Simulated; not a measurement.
# What other settings do to the phonons of SiBi (built on the sites of a database entry of SnSb), part 2 of 2

Aim: a phonon run on SiBi (built on the sites of a database entry of SnSb) at the usual settings, then tests of other inputs against it.

DFT PBEsol, scalar-relativistic, plane waves, PAW.

So far, highest frequency on the path or at a solved wavevector (cm⁻¹): step 3 (the dispersion) 254.

The structure was built from a prototype and need not be the compound's stable phase.

### Step 5. Test: first element's mass doubled

The change under test: first element's mass doubled. Force constants stay, and frequencies scale with the masses. Against the base run the input also has a 2×2×2 q mesh.

Contents of input.yaml:

```yaml
crystal:
  lattice:
    - [0.0, 2.8990864878, 2.8990864878]
    - [2.8990864878, 0.0, 2.8990864878]
    - [2.8990864878, 2.8990864878, 0.0]
  atoms:
    - { symbol: Si, position: [0.0, 0.0, 0.0] }
    - { symbol: Bi, position: [0.5, 0.5, 0.5] }
kpoints:
  mp_grid: { grid: [12, 12, 12] }
hamiltonian:
  xc: pbesol
scf:
  occupations: { method: methfessel_paxton, width: 0.15 }
output:
  eigenvalues: true
phonons:
  method: dfpt
  qmesh: [2, 2, 2]
  temperatures: { t_max: 1000, t_step: 50 }
  qpath:
    path:
      - [[0.0, 0.0, 0.0], [0.5, 0.0, 0.5], [0.625, 0.25, 0.625]]
      - [[0.375, 0.375, 0.75], [0.0, 0.0, 0.0], [0.5, 0.5, 0.5], [0.5, 0.25, 0.75], [0.5, 0.0, 0.5]]
    npoints: 10
  masses: [{ species: Si, mass: 56.17 }]
```

On the command line:

```bash
$ dft run input.yaml --threads 4 --pin off --max-ram 7168MiB --backend cpu --events-out ev --progress --plain --runs-dir out
```

Numbers of over 12 decimals in the logs are rounded to 6 here.

The log of the run:

```text
[...]
Crystal: 2 atoms, lattice volume = 48.732 Å³
Basis set: ecut = 420 eV, 941 PW (Γ), exchange–correlation on 60×60×60 points (8 copies of the dense FFT grid, shifted against one another)
Bands: 14, of which v1, the nominal top of the filled ones, is band 10 counted from 1 (9 counted from 0)
Symmetry: 48 space group operations
k-points: 72 of 1728
[...]
SCF iter   1: F=—  HF=-12862.744296 eV  |F-HF|=—  |Δ(HF+E_count)|=         —  Δρ=2.31e-3  dr2=4.03e-3  ethr=1.77e-3  ⟨swp⟩=5.5  Hψ=5689  notcnv=0
[...]
SCF iter   9: F=-12862.742368 eV  HF=-12862.742368 eV  |F-HF|=9.09e-12  |Δ(HF+E_count)|=  1.16e-10  S|Δr|=    0.00e0  Δρ=9.89e-8  dr2=5.40e-12  ethr=1.00e-12  ⟨swp⟩=5.8  Hψ=5371  notcnv=0
SCF 1 converged in 9 iterations: F = -12862.742368 eV  dr2 = 5.40e-12
[...]
SCF converged after 9 iterations
[...]
Free energy (F): -12862.742368 eV
[...]
Internal energy: -12862.741746 eV  (E = F + TS)
E sigma→0 (E₀):  -12862.742212 eV
Entropy (-TS):   -0.000622 eV (-0.311 meV/atom)
Fermi energy:    10.112527 eV
[...]
--- Band table (eV; the first three rows and the last of 72) ---
  k-point 0: bands = [... 6 lower, 7.3916, 9.4209, 9.4209, 9.4209, 14.9968, 14.9968, 14.9968, 15.5289]
  k-point 1: bands = [... 6 lower, 6.7514, 9.4270, 9.4270, 9.8395, 14.4794, 14.4794, 14.5675, 15.5143]
  k-point 2: bands = [... 6 lower, 5.5369, 9.4571, 9.4571, 10.4017, 13.5325, 13.5325, 13.8080, 15.6768]
  k-point 71: bands = [... 6 lower, 2.9469, 5.3868, 5.3868, 11.4178, 11.6379, 15.7744, 15.7744, 18.6581]
[...]
ASR residual: 1.923e-4 → 0.000e0 eV/Å²; symmetrization residual: 2.066e-6 eV/Å²
  ASR residual per site (eV/Å²): 3.77e-5 1.92e-4
  Γ frequencies (cm⁻¹): 0.00 0.00 0.00 103.81 103.81 103.81
--- Phonons (arbitrary-q DFPT): 3 irreducible q on the 2×2×2 mesh ---
[...]
interpolated dispersion: 62 rows × 6 modes
[...]
```

Wall time 40 s (4 threads of Arm Neoverse V1, shared host); peak memory 1.1 GiB.

Numbers from this step:

```yaml
sum_rule_residual_before_enforcement: 1.92e-4 eV/Å²
highest_frequency_on_the_path_or_at_a_solved_wavevector: 179.9 cm⁻¹
mean_frequency: 100.7 cm⁻¹
debye_temperature_second_moment: 200 K
logarithmic_mean_frequency: 93.1 cm⁻¹
highest_optical_mode_at_the_zone_centre_no_lo_to_term: 103.8 cm⁻¹
lowest_optical_zone_centre_mode: 103.8 cm⁻¹
lowest_mode_on_the_q_mesh_acoustic_modes_at_gamma_apart: 25.25 cm⁻¹
zero_point_energy_per_atom: 18.73 meV
heat_capacity_at_300_k: 24.40 J/(mol atoms K)
vibrational_entropy_at_300_k: 45.32 J/(mol atoms K)
```

Frequencies (cm⁻¹) solved at each irreducible wavevector; negative means imaginary. Frequencies by wavevector, by row:

```csv
q in reciprocal lattice units,star,mode 1,mode 2,mode 3,mode 4,mode 5,mode 6
0 0 0,1,0,0,0,103.8,103.8,103.8
0 0 -0.5,4,78.7,78.7,97.5,155,155,179.9
0 -0.5 -0.5,3,25.2,25.2,45.5,92.8,92.8,131.2
```

With first element's mass doubled the modes at Γ move by up to 35.0 cm⁻¹.

### Step 6. Test: cold smearing 0.2 eV

The change under test: cold smearing 0.2 eV. Smearing changes how the states near the Fermi level or the gap screen a displacement. Against the base run the input also has a 2×2×2 q mesh.

Changes to input.yaml since step 5:

```diff
@@ -13,3 +13,3 @@
 scf:
-  occupations: { method: methfessel_paxton, width: 0.15 }
+  occupations: { method: cold, width: 0.2 }
 output:
@@ -25,2 +25 @@
     npoints: 10
-  masses: [{ species: Si, mass: 56.17 }]
```

The log of the run:

```text
[...]
Crystal: 2 atoms, lattice volume = 48.732 Å³
Basis set: ecut = 420 eV, 941 PW (Γ), exchange–correlation on 60×60×60 points (8 copies of the dense FFT grid, shifted against one another)
Bands: 14, of which v1, the nominal top of the filled ones, is band 10 counted from 1 (9 counted from 0)
Symmetry: 48 space group operations
k-points: 72 of 1728
[...]
SCF iter   1: F=—  HF=-12862.744571 eV  |F-HF|=—  |Δ(HF+E_count)|=         —  Δρ=2.34e-3  dr2=4.19e-3  ethr=1.77e-3  ⟨swp⟩=5.4  Hψ=5564  notcnv=0
[...]
SCF iter   9: F=-12862.742598 eV  HF=-12862.742598 eV  |F-HF|=7.28e-12  |Δ(HF+E_count)|=  1.62e-10  S|Δr|=    0.00e0  Δρ=9.03e-8  dr2=4.50e-12  ethr=1.00e-12  ⟨swp⟩=5.7  Hψ=5256  notcnv=0
SCF 1 converged in 9 iterations: F = -12862.742598 eV  dr2 = 4.50e-12
[...]
SCF converged after 9 iterations
[...]
Free energy (F): -12862.742598 eV
[...]
Internal energy: -12862.740817 eV  (E = F + TS)
E sigma→0 (E₀):  -12862.742004 eV
Entropy (-TS):   -0.001781 eV (-0.891 meV/atom)
Fermi energy:    10.121030 eV
[...]
--- Band table (eV; the first three rows and the last of 72) ---
  k-point 0: bands = [... 6 lower, 7.3913, 9.4208, 9.4208, 9.4208, 14.9968, 14.9968, 14.9968, 15.5288]
  k-point 1: bands = [... 6 lower, 6.7511, 9.4269, 9.4269, 9.8393, 14.4794, 14.4794, 14.5674, 15.5143]
  k-point 2: bands = [... 6 lower, 5.5366, 9.4569, 9.4569, 10.4015, 13.5324, 13.5324, 13.8079, 15.6769]
  k-point 71: bands = [... 6 lower, 2.9463, 5.3868, 5.3868, 11.4173, 11.6381, 15.7743, 15.7743, 18.6580]
[...]
ASR residual: 1.791e-4 → 0.000e0 eV/Å²; symmetrization residual: 2.844e-6 eV/Å²
  ASR residual per site (eV/Å²): 4.11e-5 1.79e-4
  Γ frequencies (cm⁻¹): 0.00 0.00 0.00 137.49 137.49 137.49
--- Phonons (arbitrary-q DFPT): 3 irreducible q on the 2×2×2 mesh ---
[...]
interpolated dispersion: 62 rows × 6 modes
[...]
```

Wall time 40 s (4 threads); peak memory 1.1 GiB.

This step gave:

| Quantity | Value |
| --- | --- |
| sum-rule residual before enforcement | 1.79e-4 eV/Å² |
| highest frequency on the path or at a solved wavevector | 255 cm⁻¹ |
| mean frequency | 128 cm⁻¹ |
| Debye temperature (second moment) | 266 K |
| logarithmic mean frequency | 110.6 cm⁻¹ |
| highest optical mode at the zone centre (no LO-TO term) | 137.5 cm⁻¹ |
| lowest optical zone-centre mode | 137.5 cm⁻¹ |
| lowest mode on the q mesh (acoustic modes at Γ apart) | 26.21 cm⁻¹ |
| zero-point energy per atom | 23.81 meV |
| heat capacity at 300 K | 24.00 J/(mol atoms K) |
| vibrational entropy at 300 K | 41.23 J/(mol atoms K) |
| edges of the widest gap between branches, on path and mesh | 97.5, 123.9 cm⁻¹ |

Frequencies (cm⁻¹) solved at each irreducible wavevector; negative means imaginary. Frequencies by wavevector, by row:

```csv
q in reciprocal lattice units,star,mode 1,mode 2,mode 3,mode 4,mode 5,mode 6
0 0 0,1,0,0,0,137.5,137.5,137.5
0 0 -0.5,4,78.3,78.3,97.5,218.8,218.8,255
0 -0.5 -0.5,3,26.2,26.2,48.4,123.9,123.9,178.7
```

Patterns of degenerate modes are one choice out of their space. Modes at Γ, with each element's share of the kinetic energy:

```csv
mode,frequency (cm⁻¹),symmetry,Si %,Bi %
1,0.0,acoustic,12,88
2,0.0,acoustic,12,88
3,0.0,acoustic,12,88
4,137.5,T1u,88,12
5,137.5,T1u,88,12
6,137.5,T1u,88,12
```

With cold smearing 0.2 eV the modes at Γ move by up to 1.3 cm⁻¹.

For the highest frequency on the path or at a solved wavevector, step 5 gave 180 cm⁻¹; this run, with occupations cold and smearing width 0.2 eV, gives 255 cm⁻¹ (+42 %).

### Step 7. What came out

* highest optical mode at the zone centre (no LO-TO term), base: 139 cm⁻¹
* lowest optical zone-centre mode, base: 139 cm⁻¹
* highest optical mode at the zone centre (no LO-TO term), first element's mass doubled: 104 cm⁻¹
* lowest optical zone-centre mode, first element's mass doubled: 104 cm⁻¹
* highest optical mode at the zone centre (no LO-TO term), cold smearing 0.2 eV: 137 cm⁻¹
* lowest optical zone-centre mode, cold smearing 0.2 eV: 137 cm⁻¹

**Reading.** Of the tests that ran, the largest move (35.0 cm⁻¹) comes with first element's mass doubled. With a path without a q mesh the run was refused at the start: a path without a q mesh. With first element's mass doubled the modes at Γ move by up to 35.0 cm⁻¹. With cold smearing 0.2 eV the modes at Γ move by up to 1.3 cm⁻¹. With no gap, or one that is small against the smearing, the frequencies hang on the k mesh and the smearing, most of all near Kohn anomalies. The phonon runs are without spin polarisation, although the cell has an odd electron count. Spin-orbit coupling is left out, which can matter for the heavy elements here. A phonon run warned that its eigensolver left some bands unconverged in a pass. The starting cell was built on a prototype and not taken from a measurement, so the phase need not exist. These are harmonic frequencies at zero temperature: anharmonic shifts, linewidths and thermal expansion are left out.

[Logs are printed without paths, hosts, clocks, repeated set-up lines and the standing remarks that a program may print on its own settings, such as how far it seeks lower states.]

[Hosts, paths, dates, database ids (printed as entryN), source tags and the programs' standing remarks are cut or masked in the printed files.]
